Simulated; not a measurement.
Entries from a set of simulations; values are calculated unless marked as measured.

```json
{"subject": "TiO2 monolayer (1T): from the cell to its phonons", "lattice_ang": [[2.9894, 0.0, -0.0], [-1.4947, 2.5889, 0.0], [-0.0, 0.0, 28.308]], "atoms": [["Ti", 0.0, 0.0, 0.3533], ["O", 0.3333, 0.6667, 0.3873], ["O", 0.6667, 0.3333, 0.3192]], "method": "DFT PBE, scalar-relativistic, plane waves, PAW", "program": "unnamed code", "settings_of_one_run": "cutoff 420 eV, 12×12×1 k-mesh, 6×6×1 q-mesh, fixed occupations", "cost": "5 runs, 4.9 min in all on 8 threads of Arm Neoverse V2, shared host (the runs of this entry)", "notes": "Values taken over the cell’s volume include its vacuum. The program’s warnings: phonon interpolation lacks quadrupole term, symmetry narrowed by fft grid and vibrations at or below zero. In a sheet or slab the interpolated bending branch near Γ is rough, since the rotational sum rule isn’t imposed. The starting cell was built on a prototype and not taken from a measurement. These are harmonic frequencies at zero temperature: anharmonic shifts, linewidths and thermal expansion are left out.", "results": {"space_group_after_relaxation_within_0p01_a": "P-3m1", "area_per_atom": "2.58 Å²", "gap_on_the_k_mesh": "2.73 eV", "highest_optical_mode_at_the_zone_centre_no_lo_to_term": "617 cm⁻¹", "lowest_optical_zone_centre_mode": "113 cm⁻¹", "largest_born_charge_third_of_the_trace": "4.92 e", "lowest_mode_on_the_q_mesh_acoustic_modes_at_gamma_apart": "-131 cm⁻¹", "highest_frequency_on_the_path_or_at_a_solved_wavevector": "684 cm⁻¹", "imaginary_modes_on_the_6x6x1_q_mesh": "yes"}}
```

[Logs are printed without paths, hosts, clocks, repeated set-up lines and the standing remarks that a program may print on its own settings, such as how far it seeks lower states.]

[Hosts, paths, dates, database ids (printed as entryN), source tags and the programs' standing remarks are cut or masked in the printed files.]
